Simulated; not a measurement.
# What AgI (model cell, started as NiAs type) distorts into, part 2 of 2

Aim: this structure of AgI (model cell, started as NiAs type) is to be tested for unstable modes, and one is followed downhill.

DFT PBEsol, scalar-relativistic, plane waves, PAW; PAW set soft_1.

So far, highest frequency on the path or at a solved wavevector (cm⁻¹): step 2 (response at finite wavevector) 115. Also lowest frequency on the path (cm⁻¹): step 2 -31.6.

The structure was built from a prototype and need not be the compound's stable phase.

### Step 5. Energy along the mode, all amplitudes (two of the runs are shown above)

An imaginary frequency means negative curvature, so the energy should fall and then rise again as anharmonic terms take over.

Numbers from this step:

| Item | Value |
| --- | --- |
| depth at the lowest point sampled | 1.063 meV/atom |
| largest atomic shift at that point | 0.14 Å |

Energy from the parent against largest atomic shift:

| largest atomic shift (Å) | energy from the parent (meV/atom) |
| --- | --- |
| 0.000 | 0 |
| 0.040 | -0.149 |
| 0.080 | -0.532 |
| 0.140 | -1.06 |
| 0.220 | 0.7 |
| 0.320 | 17.0 |

Displacement at unit largest shift by atom:

| atom | x (Å) | y (Å) | z (Å) | size |
| --- | --- | --- | --- | --- |
| Ag1 | 0.00 | 0.00 | 0.00 | 0.00 |
| Ag2 | 0.00 | 0.00 | 1.00 | 1.00 |
| Ag3 | 0.00 | 0.00 | -1.00 | 1.00 |
| Ag4 | 0.00 | 0.00 | 1.00 | 1.00 |
| Ag5 | 0.00 | 0.00 | 0.00 | 0.00 |
| Ag6 | 0.00 | 0.00 | -1.00 | 1.00 |
| I7 | -0.26 | -0.45 | 0.00 | 0.51 |
| I8 | 0.51 | 0.00 | 0.00 | 0.51 |
| I9 | -0.26 | 0.45 | 0.00 | 0.51 |
| I10 | 0.26 | 0.45 | 0.00 | 0.51 |
| I11 | 0.26 | -0.45 | 0.00 | 0.51 |
| I12 | -0.51 | 0.00 | 0.00 | 0.51 |

The lowest of the steps tried is at 0.14 Å, 1.06 meV/atom below the parent; the bottom of the well need not coincide with a step.

### Step 6. Relaxing from the distorted cell

Starting from the lowest point found, all atoms and the cell are let go, so that strain and other modes of the same symmetry can join in.

The input, input.yaml:

```yaml
crystal:
  lattice:
    - [0.0, 0.0, -6.4111453525]
    - [-4.8081e-06, -7.6540477336, 0.0]
    - [-6.628597375, 3.8270280307, 0.0]
  atoms:
    - { symbol: Ag, position: [1.0000002446, 0.3333333333, 0.6666666667] }
    - { symbol: Ag, position: [0.9781630282, 0.0, 7.85e-08] }
    - { symbol: Ag, position: [1.0218367272, 0.6666666667, 0.3333332548] }
    - { symbol: Ag, position: [0.4781632728, 0.6666666667, 0.3333332548] }
    - { symbol: Ag, position: [0.4999997554, 0.3333333333, 0.6666666667] }
    - { symbol: Ag, position: [0.5218361796, 1.0, 1.0000000785] }
    - { symbol: I, position: [0.75, 0.3441975092, 0.3387655125] }
    - { symbol: I, position: [0.75, 0.9945676092, 0.6558025003] }
    - { symbol: I, position: [0.75, 0.6612346845, 0.0054321843] }
    - { symbol: I, position: [0.25, 0.3224691574, 0.9945680033] }
    - { symbol: I, position: [0.25, 1.0054323908, 0.3279015577] }
    - { symbol: I, position: [0.25, 0.6720986488, 0.6775308331] }
kpoints:
  mp_grid: { grid: [4, 6, 6] }
hamiltonian:
  xc: pbesol
  pseudopotentials: { kind: paw, paw: { folder: soft_1 }, xc_functional: pbe }
scf:
  occupations: { method: fixed }
output:
  forces: true
  stress: true
  eigenvalues: true
relax:
  adjacent_minimum: "off"
  f_tol: 0.002
  max_steps: 120
  cell: { stress_tol: 0.03 }
```

Launch:

```bash
$ dft run input.yaml --threads 4 --pin off --max-ram 10240MiB --backend cpu --events-out ev --progress --plain --runs-dir out
```

Numbers of over 12 decimals in the logs are rounded to 6 here.

Output:

```text
[...]
Crystal: 12 atoms, lattice volume = 325.273 Å³
Basis set: ecut = 420 eV, 6375 PW (Γ), exchange–correlation on 90×108×108 points (8 copies of the dense FFT grid, shifted against one another)
Bands: 130, of which v1, the nominal top of the filled ones, is band 108 counted from 1 (107 counted from 0)
Symmetry: 12 space group operations
[...]
k-points: 24 of 144
[...]
SCF iter   1: F=—  HF=-89734.414570 eV  |F-HF|=—  |Δ(HF+E_count)|=         —  Δρ=5.06e-2  dr2=1.41e1  ethr=3.10e-3  ⟨swp⟩=5.0  Hψ=9274  notcnv=0  defer=426
[...]
SCF iter  10: F=-89729.800132 eV  HF=-89729.800132 eV  |F-HF|=5.62e-9  |Δ(HF+E_count)|=   8.54e-9  Δρ=2.24e-6  dr2=1.60e-8  ethr=4.63e-11  ⟨swp⟩=4.0  Hψ=9528  notcnv=0
SCF 1 converged in 10 iterations: F = -89729.800132 eV  dr2 = 1.60e-8
[...]
relax step   1: F+E_penalty+E_count = -89729.80013239 eV  Δ(F+E_penalty+E_count) = +0.000e0 eV  max|allowed force component| = 2.771e-2 eV/Å  Δτ_max = 0.0000 Å  P = +0.014 GPa  Ω = 325.273 Å³  (10 SCF iters, dr2 threshold 1.00e-7 eV, accepted)
Crystal: 12 atoms, lattice volume = 325.258 Å³
[...]
iter 1 solved again at ethr=9.86e-7 eV; its pass at ethr=3.10e-3 eV (dr2=2.13e-3 eV) is discarded
[...]
SCF iter   6: F=-89729.804490 eV  HF=-89729.804490 eV  |F-HF|=1.03e-8  |Δ(HF+E_count)|=   1.23e-7  Δρ=3.18e-6  dr2=3.58e-8  ethr=5.83e-11  ⟨swp⟩=14.0  Hψ=17745  notcnv=0
SCF 2 converged in 6 iterations: F = -89729.804490 eV  dr2 = 3.58e-8
[...]
relax step   2: F+E_penalty+E_count = -89729.80449040 eV  Δ(F+E_penalty+E_count) = -4.358e-3 eV  max|allowed force component| = 1.597e-2 eV/Å  Δτ_max = 0.0132 Å  P = +0.004 GPa  Ω = 325.258 Å³  energy of the carried Pulay correction = +3.396e-6 eV  (6 SCF iters, dr2 threshold 1.26e-7 eV, accepted)
Crystal: 12 atoms, lattice volume = 324.858 Å³
Basis set: ecut = 420 eV, 6345 PW (Γ), exchange–correlation on 90×108×108 points (8 copies of the dense FFT grid, shifted against one another)
[...]
SCF iter   7: F=-89729.808833 eV  HF=-89729.808833 eV  |F-HF|=2.35e-8  |Δ(HF+E_count)|=   1.75e-7  Δρ=3.83e-6  dr2=3.87e-8  ethr=2.76e-11  ⟨swp⟩=13.0  Hψ=20284  notcnv=0
SCF 3 converged in 7 iterations: F = -89729.808833 eV  dr2 = 3.87e-8
relax step   3: F+E_penalty+E_count = -89729.80883330 eV  Δ(F+E_penalty+E_count) = -4.343e-3 eV  max|allowed force component| = 3.968e-2 eV/Å  Δτ_max = 0.0513 Å  P = +0.052 GPa  Ω = 324.858 Å³  energy of the carried Pulay correction = +9.314e-5 eV  (7 SCF iters, dr2 threshold 5.96e-8 eV, accepted)
[...]
relax step   4: F+E_penalty+E_count = -89729.81141410 eV  Δ(F+E_penalty+E_count) = -2.581e-3 eV  max|allowed force component| = 1.254e-3 eV/Å  Δτ_max = 0.0149 Å  P = -0.027 GPa  Ω = 325.595 Å³  energy of the carried Pulay correction = -7.203e-5 eV  (6 SCF iters, dr2 threshold 9.84e-8 eV, accepted)
[...]
relax step   5: F+E_penalty+E_count = -89729.81142382 eV  Δ(F+E_penalty+E_count) = -9.719e-6 eV  max|allowed force component| = 1.227e-3 eV/Å  Δτ_max = 0.0000 Å  P = -0.028 GPa  Ω = 325.595 Å³  stress off target by 3.01e-2 GPa  SCF on the basis re-selected at this cell (its energy is not comparable with the rows above)  (7 SCF iters)
[...]
relax step   6: F+E_penalty+E_count = -89729.81151674 eV  Δ(F+E_penalty+E_count) = -9.293e-5 eV  max|allowed force component| = 1.337e-3 eV/Å  Δτ_max = 0.0005 Å  P = +0.039 GPa  Ω = 325.126 Å³  energy of the carried Pulay correction = +1.052e-4 eV  (6 SCF iters, dr2 threshold 2.27e-9 eV, rejected (line search))
[...]
relax step   7: F+E_penalty+E_count = -89729.81148668 eV  Δ(F+E_penalty+E_count) = -6.287e-5 eV  max|allowed force component| = 2.343e-4 eV/Å  Δτ_max = 0.0004 Å  P = -0.002 GPa  Ω = 325.406 Å³  energy of the carried Pulay correction = +4.238e-5 eV  (7 SCF iters, accepted)
[...]
SCF iter   1: F=—  HF=-89729.811559 eV  |F-HF|=—  |Δ(HF+E_count)|=         —  Δρ=1.31e-6  dr2=2.84e-9  ethr=3.45e-7  ⟨swp⟩=3.5  Hψ=17259  notcnv=0  defer=477
eigensolver tolerance schedule: the retry pair's looser diagonalisation over-reported the residual by 262370.05 of it (diagonalisation noise at an unbounded share of the residual, at the tolerance the schedule requests for it); recorded, not acted on — ethr = c·dr2/N_el stays at c = 1.0e-1
[...]
SCF iter   2: F=—  HF=-89729.811438 eV  |F-HF|=—  |Δ(HF+E_count)|=   1.22e-4  Δρ=7.02e-7  dr2=6.00e-10  ethr=1.32e-12  ⟨swp⟩=4.1  Hψ=9160  notcnv=0  defer=469
[...]
SCF iter   4: F=-89729.811438 eV  HF=-89729.811438 eV  |F-HF|=2.91e-11  |Δ(HF+E_count)|=  8.73e-11  Δρ=1.36e-7  dr2=2.07e-11  ethr=1.00e-12  ⟨swp⟩=15.1  Hψ=19041  notcnv=0
SCF 8 converged in 4 iterations: F = -89729.811438 eV  dr2 = 2.07e-11
relax step   8: F+E_penalty+E_count = -89729.81143786 eV  Δ(F+E_penalty+E_count) = +4.882e-5 eV  max|allowed force component| = 2.349e-4 eV/Å  Δτ_max = 0.0000 Å  P = -0.002 GPa  Ω = 325.406 Å³  stress off target by 2.86e-3 GPa  SCF on the basis re-selected at this cell (its energy is not comparable with the rows above)  (4 SCF iters)
basis re-selected at this cell: Δ(F+E_penalty+E_count) = +4.882e-5 eV, ΔP = +0.000 GPa vs the last step (what re-selecting the basis moved, of the pressure what is left beyond the Pulay correction that the steps carried, after the strain that the cell walked since its last selection, with what the two solves' SCF thresholds leave and, on support functions, any second-order correction that the steps lacked; it is no m [...]
SCF converged after 4 iterations
Free energy (F): -89729.811438 eV
[...]
Internal energy: -89729.811438 eV  (E = F + TS)
E sigma→0 (E₀):  -89729.811438 eV
Fermi energy:    10.024863 eV
[...]
--- Forces (eV/Å), atoms counted from 1 ---
  atom   1  Ag     0.00000000     0.00000000    -0.00000000
  atom   2  Ag     0.00000000    -0.00000000    -0.00013996
  atom   3  Ag    -0.00000000     0.00000000     0.00013996
  atom   4  Ag    -0.00000000     0.00000000    -0.00013996
  atom   5  Ag    -0.00000000     0.00000000     0.00000000
  atom   6  Ag     0.00000000    -0.00000000     0.00013996
  atom   7  I     -0.00009904    -0.00021406    -0.00000000
  atom   8  I      0.00023490     0.00002125     0.00000000
  atom   9  I     -0.00013586     0.00019280    -0.00000000
  atom  10  I      0.00009904     0.00021406    -0.00000000
  atom  11  I      0.00013586    -0.00019280     0.00000000
  atom  12  I     -0.00023490    -0.00002125    -0.00000000
  max |Σ_I F_I| component: 1.63e-18 eV/Å
--- Stress (GPa, compression-positive) ---
       -0.001893      -0.000000      -0.000000
        0.000000      -0.001893      -0.000000
       -0.000000       0.000000      -0.002861
  P = ⅓ Tr σ = -0.0022 GPa (-0.022 kbar)
--- Band table (eV; the first three rows and the last of 24) ---
  k-point 0: bands = [... 104 lower, 8.4813, 8.9369, 9.9600, 9.9600, 10.7925, 11.6095, 11.7022, 12.6187, ... 18 higher]
  k-point 1: bands = [... 104 lower, 8.8947, 9.0980, 9.6742, 9.8861, 11.3595, 11.8224, 11.9051, 12.9740, ... 18 higher]
  k-point 2: bands = [... 104 lower, 9.2705, 9.3809, 9.5452, 9.6520, 12.3933, 12.4003, 12.4562, 13.2760, ... 18 higher]
  k-point 23: bands = [... 104 lower, 8.9586, 8.9586, 8.9851, 8.9851, 12.3871, 12.3871, 12.6140, 12.6140, ... 18 higher]
--- Relaxed structure (6 steps of the walk, 5 accepted, 2 SCFs on fresh bases) ---
  F+E_penalty+E_count = -89729.81143786 eV   max|allowed force component| = 2.349e-4 eV/Å   (the final SCF, on the basis selected at the relaxed cell)
  cell:  # Å, volume = 325.4060 Å³
    - [0, 0, -6.571376]
    - [-4.750067198207421e-6, -7.561698, 0]
    - [-6.548620, 3.780853, 0]
  atoms:
    - { symbol: Ag, position: [1.000000, 0.333333, 0.666667] }
    - { symbol: Ag, position: [0.969666, -1.7567320272452524e-17, -5.4603741856103645e-17] }
    - { symbol: Ag, position: [1.030334, 0.666667, 0.333333] }
    - { symbol: Ag, position: [0.469666, 0.666667, 0.333333] }
    - { symbol: Ag, position: [0.500000, 0.333333, 0.666667] }
    - { symbol: Ag, position: [0.530334, 1.000000, 1.0] }
    - { symbol: I, position: [0.750000, 0.350868, 0.341920] }
    - { symbol: I, position: [0.750000, 0.991052, 0.649132] }
    - { symbol: I, position: [0.750000, 0.658080, 0.00894795] }
    - { symbol: I, position: [0.250000, 0.315798, 0.991413] }
    - { symbol: I, position: [0.250000, 1.008587, 0.324385] }
    - { symbol: I, position: [0.250000, 0.675615, 0.684202] }
```

Wall time 2.4 min (4 threads of Arm Neoverse V2, shared host); peak memory 1.5 GiB.

The steps of the relaxation:

| step | energy less that of the first step (eV) | largest force component (eV/Å) | pressure (GPa) | volume (Å³) |
| --- | --- | --- | --- | --- |
| 1 | 0.0000 | 0.0277 | 0.01 | 325.27 |
| 2 | -0.0044 | 0.0160 | 0.00 | 325.26 |
| 3 | -0.0087 | 0.0397 | 0.05 | 324.86 |
| 4 | -0.0113 | 0.0013 | -0.03 | 325.60 |
| 5* | -0.0113 | 0.0012 | -0.03 | 325.60 |
| 6 | -0.0114 | 0.0013 | 0.04 | 325.13 |
| 7 | -0.0114 | 0.0002 | 0.00 | 325.41 |
| 8* | -0.0113 | 0.0002 | 0.00 | 325.41 |

Relaxation steps marked * repeat the geometry before them on a plane-wave basis chosen anew for their cell, so energy and pressure can jump there. Relaxation step 6 was tried and not accepted.

The run keeps the 12 symmetry operations that it works with, so distortions that break them were not tested.

| cell as run | before | after | change |
| --- | --- | --- | --- |
| a (Å) | 6.411 | 6.571 | +2.5 % |
| b (Å) | 7.654 | 7.562 | -1.2 % |
| c (Å) | 7.654 | 7.562 | -1.2 % |
| volume (Å³/atom) | 27.11 | 27.12 | +0.0 % |

The atoms that moved most (Å, as changes of fractional coordinates times the final cell):

| atom | dx | dy | dz | length |
| --- | --- | --- | --- | --- |
| Ag6 | 0.000 | 0.000 | -0.056 | 0.056 |
| Ag4 | 0.000 | 0.000 | 0.056 | 0.056 |
| Ag3 | 0.000 | 0.000 | -0.056 | 0.056 |
| Ag2 | 0.000 | 0.000 | 0.056 | 0.056 |
| I12 | -0.044 | -0.001 | 0.000 | 0.044 |
| I9 | -0.023 | 0.037 | 0.000 | 0.044 |
| I7 | -0.021 | -0.039 | 0.000 | 0.044 |
| I10 | 0.021 | 0.039 | 0.000 | 0.044 |

Final coordinates:

```
Ag I
1.0
     0.00000    0.00000   -6.57138
     0.00000   -7.56170    0.00000
    -6.54862    3.78085    0.00000
Ag I
6 6
Direct
  0.00000 0.33333 0.66667
  0.96967 0.00000 0.00000
  0.03033 0.66667 0.33333
  0.46967 0.66667 0.33333
  0.50000 0.33333 0.66667
  0.53033 0.00000 0.00000
  0.75000 0.35087 0.34192
  0.75000 0.99105 0.64913
  0.75000 0.65808 0.00895
  0.25000 0.31580 0.99141
  0.25000 0.00859 0.32439
  0.25000 0.67561 0.68420
```

Numbers from this step:

```yaml
pressure: -0.002215 GPa
gap_on_the_k_mesh: 0.7676 eV
volume_per_atom: 27.12 Å³
```

The distorted start has space group P6_3/m; the relaxation ends in P6_3/m.

### Step 7. The phases reached

The phases reached along the modes that were followed are set side by side.

Energies are those of the first relaxation, on the mesh of the frozen mode; space group, volume and gap are those of the last relaxation. Phases, by row:

| mode frozen in | space group | energy from parent (meV/atom) | volume (Å³/atom) | gap on mesh (eV) | lowest zone-centre optical mode (cm⁻¹) | largest shift (Å) |
| --- | --- | --- | --- | --- | --- | --- |
| parent | P6_3/mmc | 0 | 27.11 | 0.662 | – | – |
| q = (0.333, 0.333, 0), 32i cm⁻¹ | P6_3/m | -2.01 | 27.12 | 0.768 | – | 0.199 |

### Step 8. Outcome

```yaml
unstable_mode_of_the_parent: q = (0.333, 0.333, 0), 32i cm⁻¹
depth_at_the_lowest_point_sampled: 1.06 meV/atom
largest_atomic_shift_at_that_point: 0.14 Å
space_group_reached_within_0p01_a: P6_3/m
energy_gained_over_the_parent_first_relaxation_on_the_mesh_of_the_frozen_mode: 2.01 meV/atom
volume_per_atom_phase_reached: 27.1 Å³
gap_on_the_k_mesh_phase_reached: 0.768 eV
```

In words: Along this mode the structure falls into P6_3/m, 2.01 meV/atom below the parent. At the parent's cell the well is 1.063 meV/atom deep on the steps tried, with its lowest point at a shift of 0.14 Å. Relaxing atoms and cell changes the gain by +0.94 meV/atom against the lowest step (energies at zero smearing). The modes of the phase reached were not computed on this path. Each path keeps the symmetry of its pattern, so a lower phase may lie along a pattern not tried. The program warns that the interpolation holds no quadrupole term, so branches close to Γ can be off in this crystal. Spin-orbit coupling is left out, which can matter for the heavy elements here. The PAW files were made for PBE and serve the other functionals too. The starting cell was built on a prototype and not taken from a measurement, so the phase need not exist.

[Logs are printed without paths, hosts, clocks, repeated set-up lines and the standing remarks that a program may print on its own settings, such as how far it seeks lower states.]

[Hosts, paths, dates, database ids (printed as entryN), source tags and the programs' standing remarks are cut or masked in the printed files.]
